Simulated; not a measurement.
# How many bands does the GW gap of Zr2CO2/Zr2CO2 (MXene bilayer) need?

How do accuracy and time trade against each other in G0W0 on Zr2CO2/Zr2CO2 (MXene bilayer)?

Program: an electronic-structure code. Level of theory: G0W0 on LDA, plane waves, PAW; PAW set soft_1. Results are calculated unless marked as measured.

## 1. Set-up

The cell holds 10 atoms: 2 C, 4 Zr and 4 O. Cell: a = 3.260 Å, b = 3.260 Å, c = 47.900 Å, α = 90.0°, β = 90.0°, γ = 120.0°. Regions: layer 1 (Zr2CO2), 5 atoms (1 C, 2 Zr and 2 O); layer 2 (Zr2CO2), 5 atoms (1 C, 2 Zr and 2 O). Vacuum lies along c.

The structure was relaxed with LDA. The runs that relaxed it are not among those shown. The Coulomb interaction is cut off across the vacuum.

## 2. 164 empty bands, screening to 30 eV

Now the one-shot GW correction: screening in the RPA, then the self-energy of the levels asked for. This step takes PAW set soft_1 files.

input.yaml reads:

```yaml
crystal:
  lattice:
    - [3.2599908041, 0.0, 0.0]
    - [-1.629995402, 2.8232348524, 0.0]
    - [0.0, 0.0, 47.9]
  atoms:
    - { symbol: C, position: [0.0, 0.0, 0.4184424648] }
    - { symbol: Zr, position: [0.3333333333, 0.6666666667, 0.4472665717] }
    - { symbol: Zr, position: [0.6666666667, 0.3333333333, 0.3896185261] }
    - { symbol: O, position: [0.6666666667, 0.3333333333, 0.4660364806] }
    - { symbol: O, position: [0.3333333333, 0.6666666667, 0.370863194] }
    - { symbol: C, position: [0.0, 0.0, 0.5815575352] }
    - { symbol: Zr, position: [0.6666666667, 0.3333333333, 0.6103814739] }
    - { symbol: Zr, position: [0.3333333333, 0.6666666667, 0.5527334283] }
    - { symbol: O, position: [0.3333333333, 0.6666666667, 0.629136806] }
    - { symbol: O, position: [0.6666666667, 0.3333333333, 0.5339635194] }
  periodic: [true, true, false]
kpoints:
  mp_grid: { grid: [6, 6, 1] }
hamiltonian:
  xc: lda
  pseudopotentials: { kind: paw, paw: { folder: soft_1 }, xc_functional: pbe }
scf:
  occupations: { method: fixed }
gw:
  n_empty_bands: 164
  ecut_chi: 30
  qp_bands: [v3, c3]
  qp_kpoints: band_edges
  screening: { model: contour_deformation }
```

Launch:

```sh
$ dft run input.yaml --threads 8 --pin off --max-ram 17510MiB --backend cpu --events-out ev --progress --plain --runs-dir out
```

Numbers of over 12 decimals in the logs are rounded to 6 here.

The program printed:

```text
Engine: dft, aarch64-unknown-linux-gnu
Pseudopotentials: kind: paw
Pseudopotential: C, paw, valence charge 4, recommended cutoff 420 eV (normal), soft_1/C.paw
Pseudopotential: Zr, paw, valence charge 12, recommended cutoff 420 eV (normal), soft_1/Zr.paw
Pseudopotential: O, paw, valence charge 6, recommended cutoff 420 eV (normal), soft_1/O.paw
Functional definition: SPW92
  exchange = slater_x
  correlation = pw_c
Crystal: 10 atoms, lattice volume = 440.858 Å³
Basis set: ecut = 420 eV, 8801 PW (Γ)
Bands: 50, of which v1, the nominal top of the filled ones, is band 40 counted from 1 (39 counted from 0)
Symmetry: 12 space group operations
Space group: P-6m2 (ITA 187), of the structure as read, at distance tolerance 7.6e-5 Å
k-points: 7 of 36 (time reversal used)
Non-local potential: C, projectors of the file, l = 0: 2, l = 1: 2, l = 2: 1
Non-local potential: Zr, projectors of the file, l = 0: 3, l = 1: 2, l = 2: 2, l = 3: 1
Non-local potential: O, projectors of the file, l = 0: 2, l = 1: 2, l = 2: 1
PAW form: soft (Blöchl's): semilocal exchange-correlation on the pseudo side does not see the compensation charge
PAW frozen core: C, regenerated for the run's functional, and the local potential with it (the file was generated under x = pbe(κ = 0.804, μ = 0.219515), c = pbe(β = 0.066725))
PAW frozen core: Zr, regenerated for the run's functional, and the local potential with it (the file was generated under x = pbe(κ = 0.804, μ = 0.219515), c = pbe(β = 0.066725))
PAW frozen core: O, regenerated for the run's functional, and the local potential with it (the file was generated under x = pbe(κ = 0.804, μ = 0.219515), c = pbe(β = 0.066725))
PAW one-centre angular grid: C, 110 points (default); XC on 64 Gauss nodes
PAW one-centre angular grid: Zr, 590 points (default); XC on 64 Gauss nodes
PAW one-centre angular grid: O, 110 points (default); XC on 64 Gauss nodes
Initial density: superposition of atomic densities (neutral atoms: chi_scale 0, normalization atom)
Initial wavefunctions: pseudopotential atomic-orbital guess
Functional: x = slater, c = lda
SCF iter   1: F=—  HF=-19042.121446 eV  |F-HF|=—  |Δ(HF+E_count)|=         —  Δρ=9.00e-2  dr2=4.66e1  ethr=3.10e-3  ⟨swp⟩=7.7  Hψ=1946  notcnv=0  defer=54
preconditioner: auto → Resta (q_TF=auto, 2.053 Å⁻¹)  ε∞=1.7  [insulator: Δε(μ)=3.091 eV  Ē_g=17.389 eV  n_scr=30 (ndim 8)  ℏωp=15.0 eV  f_vac=0.670  ε∞_Penn≈1.7  vacuum switching on, ρ_ref=2.2e-2 e/Å³]
SCF iter   2: F=—  HF=-19032.111357 eV  |F-HF|=—  |Δ(HF+E_count)|=    1.00e1  Δρ=5.56e-2  dr2=1.07e1  ethr=3.10e-3  ⟨swp⟩=5.1  Hψ=1157  notcnv=0  defer=54
SCF iter   3: F=—  HF=-19029.694738 eV  |F-HF|=—  |Δ(HF+E_count)|=    2.42e0  Δρ=1.37e-2  dr2=7.15e-1  ethr=3.10e-3  ⟨swp⟩=3.3  Hψ=791  notcnv=0  defer=53
SCF iter   4: F=—  HF=-19029.624198 eV  |F-HF|=—  |Δ(HF+E_count)|=   7.05e-2  Δρ=1.03e-2  dr2=6.15e-1  ethr=8.94e-4  ⟨swp⟩=3.4  Hψ=804  notcnv=0  defer=54
SCF iter   5: F=—  HF=-19029.518278 eV  |F-HF|=—  |Δ(HF+E_count)|=   1.06e-1  Δρ=2.17e-3  dr2=2.18e-2  ethr=7.68e-4  ⟨swp⟩=2.6  Hψ=494  notcnv=0  defer=54
SCF iter   6: F=—  HF=-19029.520838 eV  |F-HF|=—  |Δ(HF+E_count)|=   2.56e-3  Δρ=1.05e-3  dr2=1.52e-2  ethr=2.73e-5  ⟨swp⟩=4.0  Hψ=667  notcnv=0  defer=56
SCF iter   7: F=—  HF=-19029.519593 eV  |F-HF|=—  |Δ(HF+E_count)|=   1.25e-3  Δρ=6.68e-4  dr2=2.31e-3  ethr=1.89e-5  ⟨swp⟩=3.6  Hψ=469  notcnv=0  defer=56
SCF iter   8: F=—  HF=-19029.519487 eV  |F-HF|=—  |Δ(HF+E_count)|=   1.06e-4  Δρ=2.55e-4  dr2=2.68e-4  ethr=2.89e-6  ⟨swp⟩=3.0  Hψ=677  notcnv=0  defer=56
SCF iter   9: F=—  HF=-19029.519471 eV  |F-HF|=—  |Δ(HF+E_count)|=   1.60e-5  Δρ=1.14e-4  dr2=5.74e-5  ethr=3.35e-7  ⟨swp⟩=2.9  Hψ=594  notcnv=0  defer=56
SCF iter  10: F=—  HF=-19029.519462 eV  |F-HF|=—  |Δ(HF+E_count)|=   8.74e-6  Δρ=2.78e-5  dr2=1.77e-6  ethr=7.17e-8  ⟨swp⟩=3.3  Hψ=677  notcnv=0  defer=56
SCF iter  11: F=—  HF=-19029.519463 eV  |F-HF|=—  |Δ(HF+E_count)|=   5.16e-7  Δρ=1.13e-5  dr2=2.78e-7  ethr=2.21e-9  ⟨swp⟩=3.6  Hψ=751  notcnv=0  defer=56
SCF iter  12: F=-19029.519463 eV  HF=-19029.519463 eV  |F-HF|=8.15e-8  |Δ(HF+E_count)|=   5.77e-8  Δρ=4.21e-6  dr2=9.51e-8  ethr=1.25e-10  ⟨swp⟩=20.7  Hψ=2100  notcnv=0
SCF 1 converged in 12 iterations: F = -19029.519463 eV  dr2 = 9.51e-8
  greatest PAW one-centre occupation: 0.994 electrons in one spin orbital (limit 2), on the Zr atom at site 6 (counted from 0), in its partial waves of l = 0
NSCF: frozen V_eff on 7 k-points
G₀W₀ screening: q 1/7
[... further progress lines ...]
SCF converged after 12 iterations
Free energy (F): -19029.519463 eV
Harris-Foulkes:  -19029.519463 eV  (|F-HF|=8.15e-8)
Internal energy: -19029.519463 eV  (E = F + TS)
E sigma→0 (E₀):  -19029.519463 eV
Fermi energy:    -5.523157 eV
--- Per-component energies (eV) ---
  E_band       = -1778.968434
  E_kinetic    = 2118.033359
  E_local      = -449459.973542  (includes V_loc(G=0)·N_el)
  E_nonlocal   = 572.619835
  E_hartree    = 223393.317790
  E_xc         = -995.811200
  E_vxc        = -1215.958781  (∫ρ·V_xc dr)
  E_paw        = -12224.377259  (= ΣΔE_a)
  E_vpaw       = -580.272355  (= ΣTr[D̂ρ^β])
  E_aug_tail   = 0.003091  (compensation charges beyond the density's cutoff)
  E_ewald      = 217564.673512
  E_core_change = 1.994952  (= ΣΔE_core)
  E_smearing   = -0.000000  (= −TS)
  E_closure    = 0.000000  (closes the sum)
  Σ components = -19029.519463   (vs F -19029.519463, Δ=0.00e0)
--- Band table (eV; the first three rows and the last of 7) ---
  k-point 0: bands = [... 36 lower, -5.5302, -5.5302, -5.5232, -5.5232, -3.7115, -3.7115, -3.7043, -3.7043, ... 6 higher]
  k-point 1: bands = [... 36 lower, -6.5058, -6.4198, -6.2627, -6.2573, -4.0571, -4.0137, -2.8113, -2.8008, ... 6 higher]
  k-point 2: bands = [... 36 lower, -6.9186, -6.8807, -6.6573, -6.6539, -4.4655, -4.3830, -2.2691, -2.1768, ... 6 higher]
  k-point 6: bands = [... 36 lower, -7.8652, -7.8354, -7.8304, -7.7543, -3.4305, -3.4245, -2.6686, -2.4709, ... 6 higher]
--- G₀W₀: contour deformation, 7 samples at zero and on the imaginary axis and 2 off it, 36 q-points, 164 empty bands' worth ---
  eigenvalues of the whole cell's RPA ε∞ on this k-mesh (on a slab, of 1 + 4πα/V) = 1.2267, 4.9154, 4.9154; static W/v taken at q = 0 is 0.351301
  gw.qp_kpoints: band_edges: 5 of 7 stored k-points solved, in 1 pass; an edge of the gap read off the rows below is read off those points alone
    valence top: of the k-points left out ik 4 came nearest to being solved in a further pass, in band 40 (counted from 1, as in the quasiparticle table): it holds the edge there only if its correction is more favourable than any solved in that band by at least 1.128 eV; those differ by 0.341 eV
    conduction bottom: of the k-points left out ik 4 came nearest to being solved in a further pass, in band 41 (counted from 1, as in the quasiparticle table): it holds the edge there only if its correction is more favourable than any solved in that band by at least 0.732 eV; those differ by 0.308 eV
  `?` marks the rows in doubt; gw_qp.tsv's column doubts and the gw_qp event give each row's grounds
    ik  band        ε_KS         Σx   Σc(E_QP)       V_xc       Z   E_QP_lin       E_QP  E_QP is
     0    38     -5.5302   -18.7486     2.2060   -17.1274  0.7458    -4.9529    -4.9454  root
     0    39     -5.5232   -18.7667     2.2075   -17.1452  0.7459    -4.9447    -4.9371  root
     0    40     -5.5232   -18.7667     2.2075   -17.1452  0.7459    -4.9447    -4.9371  root
     0    41     -3.7115   -11.0954    -4.4823   -17.0672  0.7519    -2.0993    -2.2220  root ?
     0    42     -3.7115   -11.0954    -4.4823   -17.0672  0.7519    -2.0993    -2.2220  root ?
     0    43     -3.7043   -11.1097    -4.4848   -17.0849  0.7517    -2.0902    -2.2138  root ?
     1    38     -6.4198   -20.2087     3.0133   -17.5250  0.7367    -6.0931    -6.0902  root
     1    39     -6.2627   -17.9198     2.0045   -16.5069  0.7415    -5.6795    -5.6711  root
     1    40     -6.2573   -17.9357     2.0057   -16.5229  0.7417    -5.6727    -5.6644  root
     1    41     -4.0571   -11.2123    -4.0502   -16.6075  0.7547    -2.6242    -2.7121  root
     1    42     -4.0137   -11.4037    -4.0372   -16.7911  0.7532    -2.5726    -2.6636  root
     1    43     -2.8113   -11.5488    -4.6895   -17.7258  0.7369    -1.1769    -1.3239  root ?
     2    38     -6.8807   -19.6203     2.9255   -17.0778  0.7324    -6.5019    -6.4977  root
     2    39     -6.6573   -18.2965     2.3619   -16.4699  0.7368    -6.1292    -6.1219  root
     2    40     -6.6539   -18.3116     2.3641   -16.4830  0.7368    -6.1257    -6.1184  root
     2    41     -4.4655   -12.1179    -3.4655   -16.8088  0.7548    -3.1768    -3.2402  root
     2    42     -4.3830   -12.4295    -3.4576   -17.1241  0.7524    -3.0780    -3.1461  root
     2    43     -2.2691   -10.6478    -5.0039   -17.1407  0.7295    -0.6825    -0.7801  root
     3    38     -6.8644   -20.0183     3.0874   -17.2882  0.7320    -6.5107    -6.5071  root
     3    39     -6.5603   -18.9315     2.5783   -16.8459  0.7373    -6.0739    -6.0676  root
     3    40     -6.5565   -18.9539     2.5822   -16.8643  0.7373    -6.0703    -6.0639  root
     3    41     -4.6534   -12.3577    -3.2941   -16.8330  0.7554    -3.4176    -3.4722  root
     3    42     -4.5532   -12.7247    -3.2750   -17.1943  0.7526    -3.2997    -3.3586  root
     3    43     -2.4157   -10.6117    -4.9990   -17.0784  0.7308    -0.8488    -0.9480  root
     6    38     -7.8354   -20.6955     3.4634   -17.4793  0.7128    -7.5905    -7.5882  root
     6    39     -7.8304   -20.7463     3.4682   -17.5247  0.7131    -7.5861    -7.5839  root
     6    40     -7.7543   -21.1280     3.5297   -17.8501  0.7162    -7.5045    -7.5024  root
     6    41     -3.4305   -11.5037    -4.5392   -17.4968  0.7476    -1.8525    -1.9766  root ?
     6    42     -3.4245   -11.4942    -4.5508   -17.5003  0.7473    -1.8443    -1.9692  root ?
     6    43     -2.6686    -9.7957    -4.8909   -16.1233  0.7450    -1.1149    -1.2319  root ?
```

The job ended after 49 s (8 threads of Arm Neoverse V2, shared host; peak memory 3.5 GiB; 6.2 min of CPU time).

Reading the cycles: dr2 is the Hartree energy of the density residual (eV), the measure of convergence; HF is the Harris–Foulkes estimate of the energy, which meets the free energy F at convergence.

Numbers from this step:

| Property | Result |
| --- | --- |
| bands summed | 204 |
| plane waves in the screening matrix | 205 |
| q-points in the mesh | 36 |
| G0W0 gap on the mesh | 1.465 eV |
| k of the valence top | 0, 0, 0 |
| k of the conduction bottom | 0, -0.5, 0 |
| starting gap on the mesh | 0.8697 eV |
| Z at the valence top | 0.7459 |
| Z at the conduction bottom | 0.7554 |
| least direct G0W0 gap on the computed points | 2.592 eV |

The gap on the mesh goes from 0.87 eV to 1.46 eV, a correction of +0.60 eV. Between the two edge states, bare exchange in place of the xc potential would open the gap by 6.10 eV, and correlation takes back 5.50 eV.

## 3. 408 empty bands, screening to 55 eV

Another rung: the empty bands reach about as high as the screening cutoff, so the two stay in balance.

Edit input.yaml of step 2 so:

```diff
@@ -24,5 +24,6 @@
   occupations: { method: fixed }
+  convergence: { dr2_threshold: 1.0e-10 }
 gw:
-  n_empty_bands: 164
-  ecut_chi: 30
+  n_empty_bands: 408
+  ecut_chi: 55.0
   qp_bands: [v3, c3]
```

The program printed:

```text
[...]
Crystal: 10 atoms, lattice volume = 440.858 Å³
Basis set: ecut = 420 eV, 8801 PW (Γ)
Bands: 50, of which v1, the nominal top of the filled ones, is band 40 counted from 1 (39 counted from 0)
[... 1 set-up line as in the run before ...]
[...]
k-points: 7 of 36 (time reversal used)
[...]
SCF iter   1: F=—  HF=-19042.121446 eV  |F-HF|=—  |Δ(HF+E_count)|=         —  Δρ=9.00e-2  dr2=4.66e1  ethr=3.10e-3  ⟨swp⟩=7.7  Hψ=1946  notcnv=0  defer=54
[...]
SCF iter  18: F=-19029.519463 eV  HF=-19029.519463 eV  |F-HF|=3.86e-10  |Δ(HF+E_count)|=  8.00e-11  Δρ=1.35e-8  dr2=7.02e-13  ethr=1.00e-12  ⟨swp⟩=3.0  Hψ=546  notcnv=0
SCF 1 converged in 18 iterations: F = -19029.519463 eV  dr2 = 7.02e-13
[...]
NSCF: frozen V_eff on 7 k-points
G₀W₀ screening: q 1/7
[... further progress lines ...]
SCF converged after 18 iterations
Free energy (F): -19029.519463 eV
[...]
Internal energy: -19029.519463 eV  (E = F + TS)
E sigma→0 (E₀):  -19029.519463 eV
Fermi energy:    -5.522948 eV
[...]
--- Band table (eV; the first three rows and the last of 7) ---
  k-point 0: bands = [... 36 lower, -5.5300, -5.5300, -5.5229, -5.5229, -3.7113, -3.7113, -3.7041, -3.7041, ... 6 higher]
  k-point 1: bands = [... 36 lower, -6.5057, -6.4196, -6.2625, -6.2570, -4.0569, -4.0135, -2.8111, -2.8006, ... 6 higher]
  k-point 2: bands = [... 36 lower, -6.9185, -6.8805, -6.6570, -6.6537, -4.4653, -4.3828, -2.2689, -2.1766, ... 6 higher]
  k-point 6: bands = [... 36 lower, -7.8650, -7.8353, -7.8303, -7.7541, -3.4303, -3.4243, -2.6684, -2.4707, ... 6 higher]
[...]
bands read: the sum over 448 bands ends inside a degenerate multiplet in 1 slot, whose members it reads at an even weight; the widest, k=0: bands 448 to 449 (counted from 1) at 1/2 each
[...]
0    38     -5.5300   -18.7485     1.9467   -17.1274  0.7348    -5.2069    -5.2045  root
     0    39     -5.5229   -18.7666     1.9482   -17.1452  0.7348    -5.1986    -5.1961  root
     0    40     -5.5229   -18.7666     1.9482   -17.1452  0.7348    -5.1986    -5.1961  root
     0    41     -3.7113   -11.0954    -4.7881   -17.0672  0.7457    -2.4634    -2.5276  root
     0    42     -3.7113   -11.0954    -4.7881   -17.0672  0.7457    -2.4634    -2.5276  root
     0    43     -3.7041   -11.1097    -4.7907   -17.0849  0.7455    -2.4550    -2.5195  root
     1    38     -6.4196   -20.2087     2.8480   -17.5249  0.7256    -6.2561    -6.2554  root
     1    39     -6.2625   -17.9197     1.7102   -16.5069  0.7322    -5.9674    -5.9652  root
[...]
6    40     -7.7541   -21.1277     3.3967   -17.8499  0.7049    -7.6357    -7.6352  root
     6    41     -3.4303   -11.5036    -4.7824   -17.4968  0.7397    -2.1456    -2.2196  root
     6    42     -3.4243   -11.4942    -4.7951   -17.5002  0.7395    -2.1393    -2.2134  root
     6    43     -2.6684    -9.7957    -5.1891   -16.1232  0.7391    -1.4674    -1.5299  root
```

Elapsed: 3.4 min, on 8 threads; peak memory 8.5 GiB; 26 min of CPU time.

Numbers from this step:

```yaml
bands_summed: 448
plane_waves_in_the_screening_matrix: 339
q_points_in_the_mesh: 36
g0w0_gap_on_the_mesh: 1.541 eV
k_of_the_valence_top: 0, 0, 0
k_of_the_conduction_bottom: 0, -0.5, 0
starting_gap_on_the_mesh: 0.8697 eV
z_at_the_valence_top: 0.7348
z_at_the_conduction_bottom: 0.7470
least_direct_g0w0_gap_on_the_computed_points: 2.669 eV
```

Against the run with 6×6×1 mesh, 164 empty bands, screening to 30 eV, PAW set soft_1 files, the gap moves by +0.08 eV.

## 4. Convergence and cost

Times are wall times on 8 threads of Arm Neoverse V2, shared host, good to a factor of about two.

```csv
mesh,files,frequency,bands summed,cutoff (eV),start (eV),G0W0 (eV),time,host memory (GiB)
6×6×1,PAW set soft_1,contour deformation,204,30,0.870,1.465,49 s,3.5
6×6×1,PAW set soft_1,contour deformation,448,55,0.870,1.541,3.4 min,8.5
```

The parts of the quasiparticle energy at the two band edges (eV; QP = start + Σx + Σc − Vxc):

```csv
run,edge,start,Σx,Σc,Vxc,Z,QP
204 bands,valence top,-5.52,-18.77,2.21,-17.15,0.75,-4.94
204 bands,conduction bottom,-4.65,-12.36,-3.29,-16.83,0.76,-3.47
448 bands,valence top,-5.52,-18.77,1.95,-17.15,0.73,-5.20
448 bands,conduction bottom,-4.65,-12.36,-3.48,-16.83,0.75,-3.65
```

## 5. Results

```
204 bands, 30 eV                    : 1.465 eV
448 bands, 55 eV                    : 1.541 eV
estimated limit in bands and cutoff : 1.60 eV
mesh and start                      : 6×6×1, LDA
```

What this shows: A line in one over the bands through the two rungs gives 1.60 eV, +0.06 eV from the top rung; with two points alone it is an unchecked estimate. The rungs stand 0.14 eV (204 bands) and 0.06 eV (448 bands) from it. From 204 to 448 bands the gap moves by +0.08 eV while the time grows 4.1-fold. Σc changes by −0.26 eV at the valence top and −0.18 eV at the conduction bottom, so the levels themselves move more than the gap between them. The mesh in the plane is coarse for a sheet; gap and any exciton binding can still move on denser ones. The many-body steps are scalar-relativistic: spin-orbit coupling is not in them.

[Paths, hosts, dates, memory and timing lines, banners, echoed tables and standing remarks are left out of the program output.]

[Logs are printed without paths, hosts, clocks, repeated set-up lines and the standing remarks that a program may print on its own settings, such as how far it seeks lower states.]

[Runs of the session that timed out or met a known fault of the program may be left out.]

[Cells called generated may have been cut or substituted from an entry of the Crystallography Open Database or the Materials Project.]

[Hosts, paths, dates, database ids (printed as entryN), source tags and the programs' standing remarks are cut or masked in the printed files.]
